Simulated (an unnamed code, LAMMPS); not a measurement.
# Ionic liquid EMIM+ Br- at 450 K (160 atoms): cheaper and dearer calculations compared, part 3 of 4

Aim: see how far forces, energy, pressure and gap of ionic liquid EMIM+ Br- at 450 K (160 atoms) move when the settings change, and what each change costs. A setting counts as converged where the r.m.s. difference of forces stays under 1 % of the r.m.s. force.

unnamed code; Kohn-Sham DFT, PBE+D3(BJ), PAW (set soft_2), plane waves.

The cell: 48 C, 16 N, 88 H and 8 Br. The network of contacts between molecules at the start is that of the classical potential that made the cell. The density was typed from a rule of thumb and may lie off the real one at this temperature. Only the Γ point is sampled in the main run, in a cell whose shortest periodic width is 12 Å.

So far. Step 7 (Own harder PAW set (870 eV)): Forces differ from the reference by 9.3 meV/Å r.m.s., 0.88 % of their size. It took 30 s and 12 cycles; the reference's time can't be set against it, since the two runs asked for unlike analyses. Step 8 (Charge -1 (spin polarised)): Forces differ from the reference by 122 meV/Å r.m.s., 12 % of their size. It took 3.2 times the reference's time (shared host, so rough).

## (9) Functional HSE06+D3(BJ)

HSE06 mixes in a quarter of exact exchange at short range, which counters self-interaction, at a higher cost. Besides, the parameters of the dispersion term change with the functional.

This step: Kohn-Sham DFT, HSE06+D3(BJ), PAW (set soft_2), plane waves (unnamed code).

The input, input.yaml:

```yaml
crystal:
  lattice:
    - [12.17923, 0.0, 0.0]
    - [0.0, 12.17923, 0.0]
    - [0.0, 0.0, 12.17923]
  atoms:
    [... the 160 atom lines of step 3 ...]
kpoints:
  mp_grid: { grid: [1, 1, 1] }
hamiltonian:
  xc: hse06
  dispersion: d3bj
scf:
  occupations: { method: gaussian, width: 0.025 }
output:
  forces: true
  stress: true
  populations: true
  dos:
    method: { smearing: { sigma: 0.15 } }
    de: 0.1
    projected: { site_lists: { Br: [Br], C: [C], H: [H], "N": ["N"] } }
  eigenvalues: true
```

Started as:

```
> dft run input.yaml --threads 8 --pin off --max-ram 15872MiB --backend cpu --events-out ev --progress --plain --runs-dir out
```

Numbers of over 12 decimals in the logs are rounded to 6 here.

The log of the run:

```text
Warning: output.stress: scf.convergence.dr2_threshold = 1e-7 eV (the SCF's general default) is looser than the 1.6e-9 eV advised for a printed stress (1e-10 eV for each atom of the cell: 160, of which 16 are counted). What an SCF threshold leaves in a stress goes as its square root, and in the free energy as the threshold itself, and one threshold admits the most on a small cell: [...]
Warning: output.stress: scf.exx.energy_threshold = 1e-6 eV is looser than the 1.6e-7 eV advised for a stress under a hybrid functional (1e-8 eV for each atom of the cell: 160, of which 16 are counted). Every SCF of the exchange loop can meet its threshold on dr2 while the loop round them stops early: [...]
[...]
Crystal: 160 atoms, lattice volume = 1806.590 Å³
Basis set: ecut = 420 eV, 35513 PW (Γ), exchange–correlation on 180×180×180 points (8 copies of the dense FFT grid, shifted against one another)
Bands: 368, of which v1, the nominal top of the filled ones, is band 208 counted from 1 (207 counted from 0)
Symmetry: 1 space group operations
[...]
k-points: 1
[...]
SCF iter   1: F=—  HF=-41871.024892 eV  |F-HF|=—  |Δ(HF+E_count)|=         —  Δρ=6.13e-3  dr2=8.50e-1  ethr=1.77e-3  ⟨swp⟩=19.0  Hψ=2088  notcnv=0
[...]
iter 5 solved again at ethr=1.19e-7 eV; its pass at ethr=3.12e-6 eV (dr2=4.95e-4 eV) is discarded
SCF iter   5: F=-41870.858525 eV  HF=-41870.858232 eV  |F-HF|=2.93e-4  |Δ(HF+E_count)|=   4.81e-4  Δρ=2.11e-4  dr2=5.10e-4  ethr=1.19e-7  ⟨swp⟩=5.0  Hψ=1268  notcnv=0  defer=1
SCF 1 stopped early in 5 iterations: F = -41870.858525 eV  dr2 = 5.10e-4
[...]
Exchange kernel: α = 0.2500, screened, ω = 0.2079 Å⁻¹, Wigner–Seitz truncation, v(0) = 983.8560 eV·Å³, q-mesh 1×1×1, nearest image of the exchange supercell L = 12.18 Å, pair-density grid 60×60×60, without the augmentation charges, whose exchange is taken in its separable form (sized by the pseudopotential files, 81×81×81 at the most)
Frozen-core exchange: fock
SCF iter   1: F=—  HF=-41888.621239 eV  |F-HF|=—  |Δ(HF+E_count)|=         —  Δρ=5.57e-3  dr2=3.72e-1  ethr=1.23e-6  ⟨swp⟩=20.0  Hψ=2390  notcnv=0
[...]
SCF iter   6: F=—  HF=-41888.576269 eV  |F-HF|=—  |Δ(HF+E_count)|=   1.65e-3  Δρ=1.78e-4  dr2=6.47e-4  ethr=9.95e-8  ⟨swp⟩=7.0  Hψ=847  notcnv=0
SCF iter   7: F=-41888.576082 eV  HF=-41888.576102 eV  |F-HF|=2.06e-5  |Δ(HF+E_count)|=   1.67e-4  Δρ=4.49e-5  dr2=3.59e-5  ethr=9.95e-8  ⟨swp⟩=3.0  Hψ=683  notcnv=0
SCF 2 stopped early in 7 iterations: F = -41888.576082 eV  dr2 = 3.59e-5
  Residual-converged pass: ⟨swp⟩=5.0  Hψ=899  notcnv=0  max |occ|·‖R‖ = 6.5e-6 eV (tolerance 6.7e-6 eV)  dr2=3.61e-5  dr2_onsite=7.21e-7  max |Δocc| = 0.0e0
hybrid outer 1: dexx = +1.043e-1 eV, tail = 1.14e-4 eV
[...]
Frozen-core exchange: fock
SCF iter   1: F=—  HF=-41888.576079 eV  |F-HF|=—  |Δ(HF+E_count)|=         —  Δρ=3.35e-5  dr2=1.96e-5  ethr=1.37e-7  ⟨swp⟩=14.0  Hψ=1289  notcnv=0
[...]
SCF iter   6: F=—  HF=-41888.576077 eV  |F-HF|=—  |Δ(HF+E_count)|=   8.39e-8  Δρ=1.11e-6  dr2=2.19e-8  ethr=2.24e-12 (applied; sched 1.11e-12)  ⟨swp⟩=10.0  Hψ=978  notcnv=0  defer=12
SCF iter   7: F=-41888.576077 eV  HF=-41888.576077 eV  |F-HF|=2.33e-10  |Δ(HF+E_count)|=   5.57e-9  Δρ=1.80e-7  dr2=1.29e-9  ethr=2.22e-12 (applied; sched 1.11e-12)  ⟨swp⟩=6.0  Hψ=656  notcnv=0  defer=7
SCF 3 converged in 7 iterations: F = -41888.576077 eV  dr2 = 1.29e-9
[...]
hybrid outer 2: dexx = +3.781e-6 eV, tail = 5.84e-9 eV, Δε = 1.88e-3 eV (about 1.65e-5 eV left of the loop's levels), ΔF = 6.50e-3 eV/Å (tail 2.61e-4)
hybrid SCF converged: 2 outer / 14 inner (+5 warm-up), last move |dexx| = 3.78e-6 eV, tail = 5.84e-9 eV
[...]
Free energy (F): -41888.576077 eV
Frozen-core exchange: fock
[...]
Internal energy: -41888.576077 eV  (E = F + TS)
E sigma→0 (E₀):  -41888.576077 eV
Fermi energy:    1.843372 eV
[...]
Σ components = -41888.576077   (vs F -41888.576077, Δ=-7.28e-12)
--- Forces (eV/Å), atoms counted from 1 ---
  atom   1  C     -0.67647998     0.42567606     0.69699942
  atom   2  C     -1.75007497     2.99107873     1.49765189
  atom   3  N     -1.36913079     2.48139336    -1.07235052
  atom   4  C     -1.43748566    -0.35245089     1.08924699
[...]
atom 160  Br     0.17571011     0.01551981    -0.00406987
  max |Σ_I F_I| component: 4.44e-5 eV/Å
--- Stress (GPa, compression-positive) ---
        0.277955      -0.174061       1.015686
       -0.174062       0.988560      -0.309582
        1.015686      -0.309582       0.568078
  P = ⅓ Tr σ = 0.6115 GPa (6.115 kbar)
--- Band table (eV) ---
[...]
--- Löwdin populations: 160 sites ---
  site symbol       q [e]
     0      C      4.4394
     1      C      4.1405
     2      N      4.9749
[...]
159     Br      7.7923
  spilling = 0.013738 (of n_electrons = 416.000000)
```

Wall time 1.9 min (8 threads of Intel Xeon Platinum 8488C (Sapphire Rapids), shared host); peak memory 5.3 GiB; 14 min of CPU time.

The program notes that the exchange threshold is loose for the stress and the SCF threshold is loose for the stress.

Forces differ from the reference by 196 meV/Å r.m.s., 19 % of their size; the pressure by -2.1 GPa and the gap by +1.3 eV. It took 1.9 min and 19 cycles; the reference's time can't be set against it, since the two runs asked for unlike analyses.

Read from the output:

| Quantity | Value |
| --- | --- |
| free energy | -41888.5761 eV |
| free energy per atom | -261.8036 eV/atom |
| SCF cycles | 19 |
| pressure | 0.6115 GPa |
| r.m.s. force component | 1.062 eV/Å |
| longest force | 4.353 eV/Å |
| Fermi energy | 1.843 eV |
| gap (highest filled to lowest empty level) | 3.778 eV |
| spilling of the projection | 0.01374 |

Length of the force by element:

| element | coordination | atoms | mean length of the force (eV/Å) | spread | least | most |
| --- | --- | --- | --- | --- | --- | --- |
| Br | all | 8 | 0.169 | 0.0353 | 0.117 | 0.224 |
| C | all | 48 | 2.15 | 0.828 | 0.761 | 4.14 |
| H | all | 88 | 1.20 | 0.646 | 0.207 | 3.13 |
| N | all | 16 | 2.58 | 0.977 | 1.08 | 4.35 |

Löwdin charges by element (they lack the spilled electrons, 0.036 e an atom on average):

| element | coordination | atoms | mean charge (e) | spread | least | most |
| --- | --- | --- | --- | --- | --- | --- |
| Br | all | 8 | -0.817 | 0.0145 | -0.839 | -0.792 |
| C | all | 48 | -0.157 | 0.184 | -0.487 | 0.130 |
| H | all | 88 | 0.218 | 0.0235 | 0.169 | 0.272 |
| N | all | 16 | 0.0369 | 0.0166 | 0.0051 | 0.0646 |

Density of states as counts of states in windows of 1 eV (from the Fermi level), total and the larger projections:

| from (eV) | to (eV) | total | C p | H s | Br p | N p | C s |
| --- | --- | --- | --- | --- | --- | --- | --- |
| -14 | -13 | 20.0 | 7.6 | 3.9 | 0.0 | 2.8 | 4.5 |
| -13 | -12 | 7.2 | 3.2 | 1.8 | 0.0 | 0.8 | 1.0 |
| -12 | -11 | 14.4 | 6.7 | 2.6 | 0.0 | 3.3 | 1.2 |
| -11 | -10 | 23.3 | 11.4 | 3.8 | 0.0 | 6.7 | 0.8 |
| -10 | -9 | 52.6 | 28.2 | 12.1 | 0.0 | 9.5 | 1.4 |
| -9 | -8 | 35.1 | 20.6 | 8.3 | 0.0 | 5.2 | 0.3 |
| -8 | -7 | 31.9 | 20.0 | 8.7 | 0.1 | 2.5 | 0.1 |
| -7 | -6 | 27.0 | 15.3 | 9.9 | 0.1 | 1.3 | 0.1 |
| -6 | -5 | 4.8 | 1.7 | 0.8 | 0.0 | 2.3 | 0.0 |
| -5 | -4 | 22.0 | 12.7 | 1.8 | 0.2 | 7.0 | 0.1 |
| -4 | -3 | 5.9 | 5.1 | 0.1 | 0.2 | 0.4 | 0.0 |
| -3 | -2 | 42.4 | 0.8 | 0.2 | 40.6 | 0.2 | 0.2 |
| -2 | -1 | 5.6 | 0.1 | 0.0 | 5.4 | 0.0 | 0.0 |
| -1 | 1 | 0.0 | 0.0 | 0.0 | 0.0 | 0.0 | 0.0 |
| 1 | 2 | 5.2 | 2.7 | 0.4 | 0.0 | 1.6 | 0.1 |
| 2 | 3 | 17.1 | 9.7 | 1.4 | 0.1 | 3.9 | 0.4 |
| 3 | 4 | 20.4 | 8.7 | 4.0 | 0.1 | 1.3 | 1.5 |
| 4 | 5 | 34.4 | 5.6 | 10.1 | 0.2 | 0.8 | 3.5 |

Between -26 and -14 eV lie 110 more states.

The levels nearest the highest filled one (over half full), pooled over k-points and spins:

| level less the highest filled one (eV) | occupation |
| --- | --- |
| -0.180 | 2 |
| -0.172 | 2 |
| -0.107 | 2 |
| -0.071 | 2 |
| -0.0202 | 2 |
| 0 | 2 |
| 3.78 | 0 |
| 3.86 | 0 |
| 3.95 | 0 |
| 3.97 | 0 |
| 4.01 | 0 |
| 4.15 | 0 |

## (10) Functional revPBE+D3(BJ)

This functional strengthens the gradient correction of exchange, which tends to weaken binding against PBE. Besides, the parameters of the dispersion term change with the functional.

This step: Kohn-Sham DFT, revPBE+D3(BJ), PAW (set soft_2), plane waves (unnamed code).

input.yaml: that of step 9 with these lines changed.

```diff
@@ -10,3 +10,3 @@
 hamiltonian:
-  xc: hse06
+  xc: revpbe
   dispersion: d3bj
```

The log of the run:

```text
[...]
Crystal: 160 atoms, lattice volume = 1806.590 Å³
Basis set: ecut = 420 eV, 35513 PW (Γ), exchange–correlation on 180×180×180 points (8 copies of the dense FFT grid, shifted against one another)
Bands: 368, of which v1, the nominal top of the filled ones, is band 208 counted from 1 (207 counted from 0)
Symmetry: 1 space group operations
[...]
k-points: 1
[...]
SCF iter   1: F=—  HF=-41989.487000 eV  |F-HF|=—  |Δ(HF+E_count)|=         —  Δρ=6.73e-3  dr2=1.10e0  ethr=1.77e-3  ⟨swp⟩=6.0  Hψ=1731  notcnv=0  defer=76
[...]
SCF iter   9: F=—  HF=-41989.328117 eV  |F-HF|=—  |Δ(HF+E_count)|=   2.02e-6  Δρ=3.26e-6  dr2=2.08e-7  ethr=4.46e-10  ⟨swp⟩=2.0  Hψ=424  notcnv=0  defer=152
SCF iter  10: F=-41989.328117 eV  HF=-41989.328117 eV  |F-HF|=2.18e-8  |Δ(HF+E_count)|=   2.26e-7  Δρ=1.40e-6  dr2=4.07e-8  ethr=2.40e-11  ⟨swp⟩=18.0  Hψ=2761  notcnv=0
SCF 1 converged in 10 iterations: F = -41989.328117 eV  dr2 = 4.07e-8
[...]
SCF converged after 10 iterations
Free energy (F): -41989.328117 eV
[...]
Internal energy: -41989.328117 eV  (E = F + TS)
E sigma→0 (E₀):  -41989.328117 eV
Fermi energy:    2.120090 eV
[...]
Σ components = -41989.328117   (vs F -41989.328117, Δ=0.00e0)
--- Forces (eV/Å), atoms counted from 1 ---
  atom   1  C     -0.71416847     0.45518684     0.46311652
  atom   2  C     -1.96215643     2.95192510     1.45390359
  atom   3  N     -1.80658881     2.18733579    -1.20080756
  atom   4  C     -1.94889999    -0.76477103     1.57739864
[...]
atom 160  Br     0.17406961     0.00627495     0.00907073
  max |Σ_I F_I| component: 1.00e-4 eV/Å
--- Stress (GPa, compression-positive) ---
        3.048893      -0.044340       1.188542
       -0.044341       3.301831      -0.216122
        1.188542      -0.216122       3.194000
  P = ⅓ Tr σ = 3.1816 GPa (31.816 kbar)
--- Band table (eV) ---
[...]
--- Löwdin populations: 160 sites ---
  site symbol       q [e]
     0      C      4.4371
     1      C      4.1433
     2      N      4.9559
[...]
159     Br      7.7716
  spilling = 0.013848 (of n_electrons = 416.000000)
```

Wall time 10 s (8 threads); peak memory 2.4 GiB; 69 s of CPU time.

Forces differ from the reference by 104 meV/Å r.m.s., 9.8 % of their size; the pressure by +0.45 GPa.

## (11) Accuracy high

The program's preset is set to high. The cutoff stays at 420 eV, so this doesn't test the plane-wave basis.

This step: Kohn-Sham DFT, PBE+D3(BJ), PAW (set soft_2), plane waves (unnamed code).

input.yaml: that of step 10 with these lines changed.

```diff
@@ -10,3 +10,3 @@
 hamiltonian:
-  xc: revpbe
+  xc: pbe
   dispersion: d3bj
@@ -17,3 +17,3 @@
   stress: true
-  populations: true
+  populations: intrinsic
   dos:
@@ -23 +23,2 @@
   eigenvalues: true
+accuracy: high
```

The log of the run:

```text
[...]
Crystal: 160 atoms, lattice volume = 1806.590 Å³
Basis set: ecut = 420 eV, 35513 PW (Γ), exchange–correlation on 192×192×192 points (8 copies of the dense FFT grid, shifted against one another)
Bands: 368, of which v1, the nominal top of the filled ones, is band 208 counted from 1 (207 counted from 0)
Symmetry: 1 space group operations
[...]
k-points: 1
[...]
SCF iter   1: F=—  HF=-41872.245493 eV  |F-HF|=—  |Δ(HF+E_count)|=         —  Δρ=6.16e-3  dr2=9.04e-1  ethr=1.77e-3  ⟨swp⟩=6.0  Hψ=1731  notcnv=0  defer=78
[...]
SCF iter  11: F=—  HF=-41872.057195 eV  |F-HF|=—  |Δ(HF+E_count)|=   1.88e-8  Δρ=4.19e-7  dr2=3.89e-9  ethr=6.78e-12  ⟨swp⟩=2.0  Hψ=424  notcnv=0
SCF iter  12: F=-41872.057195 eV  HF=-41872.057195 eV  |F-HF|=2.55e-10  |Δ(HF+E_count)|=   4.21e-9  Δρ=1.72e-7  dr2=6.64e-10  ethr=1.00e-12  ⟨swp⟩=4.0  Hψ=945  notcnv=0
SCF 1 converged in 12 iterations: F = -41872.057195 eV  dr2 = 6.64e-10
[...]
SCF converged after 12 iterations
Free energy (F): -41872.057195 eV
[...]
Internal energy: -41872.057195 eV  (E = F + TS)
E sigma→0 (E₀):  -41872.057195 eV
Fermi energy:    1.977474 eV
[...]
Σ components = -41872.057195   (vs F -41872.057195, Δ=0.00e0)
--- Forces (eV/Å), atoms counted from 1 ---
  atom   1  C     -0.71161078     0.48752672     0.61433857
  atom   2  C     -1.75448685     2.88527697     1.35764495
  atom   3  N     -1.73140372     2.21252713    -1.09935253
  atom   4  C     -1.75236319    -0.61212487     1.30369087
[...]
atom 160  Br     0.16404334     0.00882673     0.00081922
  max |Σ_I F_I| component: 8.55e-6 eV/Å
--- Stress (GPa, compression-positive) ---
        2.561364      -0.079239       1.126992
       -0.079241       2.904325      -0.254163
        1.126992      -0.254163       2.714659
  P = ⅓ Tr σ = 2.7268 GPa (27.268 kbar)
--- Band table (eV) ---
[...]
--- intrinsic populations: 160 sites ---
  site symbol       q [e]
     0      C      4.5161
     1      C      4.2105
     2      N      5.0051
[...]
159     Br      7.8112
  spilling = -0.000000 (of n_electrons = 416.000000)
```

It took 10 s on 8 threads; peak memory 2.4 GiB; 73 s of CPU time.

Forces differ from the reference by 0.008 meV/Å r.m.s., 7.0e-4 % of their size, well within a tolerance of 1 %.

## (12) What each setting buys

Each row is set against the plane-wave reference (Kohn-Sham DFT, PBE+D3(BJ), PAW (set soft_2), plane waves; r.m.s. force component 1.06 eV/Å). Energies are set beside the reference only for runs with its functional, potentials and electron count. Times are for 8 threads of Intel Xeon Platinum 8488C (Sapphire Rapids), shared host. The reference's time includes grids, which some other runs skip.

| run | Δ force, r.m.s. (meV/Å) | share of r.m.s. force (%) | Δ energy (meV/atom) | Δ pressure (GPa) | Δ gap (eV) | cycles | time | host memory (GiB) |
| --- | --- | --- | --- | --- | --- | --- | --- | --- |
| reference | - | - | - | - | - | 10 | 9.8 s | 2.4 |
| support functions low | 5.37 | 0.509 | -3.32 | -0.0224 | 0.0014 | 11 | 40 s | 2.6 |
| support functions high | 5.03 | 0.477 | -3.32 | -0.03 | -5.0e-4 | 17 | 100 s | 5.0 |
| k-mesh 2×2×2 | 2.06 | 0.195 | 0.0681 | -6.0e-4 | -0.0088 | 10 | 86 s | 12 |
| own harder PAW set (870 eV) | 9.33 | 0.884 | - | 0.0032 | -2.0e-4 | 12 | 30 s | 6.3 |
| charge -1 (spin polarised) | 122 | 11.6 | - | - | - | 34 | 32 s | 3.9 |
| functional HSE06+D3(BJ) | 196 | 18.6 | - | -2.12 | 1.30 | 19 | 1.9 min | 5.3 |
| functional revPBE+D3(BJ) | 104 | 9.82 | - | 0.455 | -0.003 | 10 | 10 s | 2.4 |
| accuracy high | 0.008 | 7.0e-4 | 0 | 0 | 0 | 12 | 10 s | 2.4 |

## (13) The reference in detail

The comparisons rest on this run, so its electronic structure is set out here.

Length of the force by element:

| element | coordination | atoms | mean length of the force (eV/Å) | spread | least | most |
| --- | --- | --- | --- | --- | --- | --- |
| Br | all | 8 | 0.166 | 0.0347 | 0.116 | 0.226 |
| C | all | 48 | 2.11 | 0.790 | 0.492 | 3.98 |
| H | all | 88 | 1.20 | 0.686 | 0.203 | 3.33 |
| N | all | 16 | 2.59 | 0.991 | 0.918 | 4.44 |

Löwdin charges by element (they lack the spilled electrons, 0.035 e an atom on average):

| element | coordination | atoms | mean charge (e) | spread | least | most |
| --- | --- | --- | --- | --- | --- | --- |
| Br | all | 8 | -0.786 | 0.0165 | -0.812 | -0.758 |
| C | all | 48 | -0.169 | 0.18 | -0.494 | 0.0989 |
| H | all | 88 | 0.217 | 0.0217 | 0.171 | 0.266 |
| N | all | 16 | 0.0577 | 0.0154 | 0.0287 | 0.0846 |

States in the cell by windows of 1 eV, zero at the Fermi level; the larger projections on atomic orbitals stand beside the total:

| from (eV) | to (eV) | total | C p | H s | N p | Br p |
| --- | --- | --- | --- | --- | --- | --- |
| -10 | -9 | 16.2 | 7.8 | 1.6 | 6.0 | 0.0 |
| -9 | -8 | 58.7 | 31.0 | 13.4 | 10.9 | 0.0 |
| -8 | -7 | 38.7 | 22.7 | 9.1 | 5.7 | 0.0 |
| -7 | -6 | 33.6 | 21.1 | 9.1 | 2.6 | 0.1 |
| -6 | -5 | 27.7 | 15.6 | 10.3 | 1.3 | 0.1 |
| -5 | -4 | 12.7 | 4.2 | 1.8 | 6.5 | 0.1 |
| -4 | -3 | 19.4 | 15.2 | 0.9 | 2.8 | 0.3 |
| -3 | -2 | 0.3 | 0.0 | 0.0 | 0.0 | 0.3 |
| -2 | -1 | 47.7 | 0.9 | 0.3 | 0.2 | 45.5 |
| -1 | 1 | 0.0 | 0.0 | 0.0 | 0.0 | 0.0 |
| 1 | 2 | 16.1 | 8.6 | 1.1 | 5.2 | 0.2 |
| 2 | 3 | 17.9 | 11.8 | 1.6 | 1.9 | 0.1 |
| 3 | 4 | 27.3 | 4.6 | 8.7 | 0.7 | 0.2 |
| 4 | 5 | 38.9 | 7.7 | 10.8 | 1.0 | 0.3 |

The curve was stored every 0.10 eV, coarse against its broadening of 0.08 eV, so these counts are rough.

Between -25 and -10 eV lie 161 more states.

The levels nearest the highest filled one (over half full), pooled over k-points and spins:

| level less the highest filled one (eV) | occupation |
| --- | --- |
| -0.189 | 2 |
| -0.186 | 2 |
| -0.119 | 2 |
| -0.0823 | 2 |
| -0.0221 | 2 |
| 0 | 2 |
| 2.48 | 0 |
| 2.57 | 0 |
| 2.64 | 0 |
| 2.66 | 0 |
| 2.72 | 0 |
| 2.84 | 0 |

Electrostatic potential energy in the bc plane at fractional x = 0.307, with atoms of N and C and H and Br within 0.2 Å of it. With pseudopotentials it is smooth inside the atoms' cores, unlike the true potential.

Ten even steps from '0' (-44 eV) to '9' (7 eV), each cell a mean:
```
9999999999999999999999999999999999
9999999975579999999999999999999999
9999999710017999999999999999999999
9878999600017999999999999999999999
7547999863369999999999999999999998
1268999999999999999999999999999973
0069999999999999999999999999999871
5689999999999999999999999999999987
9889999999999999999999999999999999
9999998888999989999999999999999999
9999998633788899999999999999999999
9999997300588899999999999999999999
9999987544788899999999999999999999
9999972158999889999999878999999999
9999862268999999999999636899999999
9998730379999999999999733689999999
9985223589999889999999864568999999
9971005899998889999999983003899999
9874237999999999999999984004899999
8731479999999999987899998767899999
7421489999999998761389999998999999
8677889999999985114799999999999999
9999999999999984004899999999999999
9999999999999998668999999999999999
```
Columns run along b (12.2 Å; values clipped at the 3rd and 97th percentile), rows up along c (12.2 Å). Atoms in or near the plane, at fractional coordinates: N at (0.76, 0.24), N at (0.13, 0.26), C at (0.01, 0.73), C at (0.49, 0.07), H at (0.55, 0.14), Br at (0.28, 0.86).

(Part 3 of 4 ends here.)

[Logs are printed without paths, hosts, clocks, repeated set-up lines and the standing remarks that a program may print on its own settings, such as how far it seeks lower states.]

[Hosts, paths, dates, database ids (printed as entryN), source tags and the programs' standing remarks are cut or masked in the printed files.]
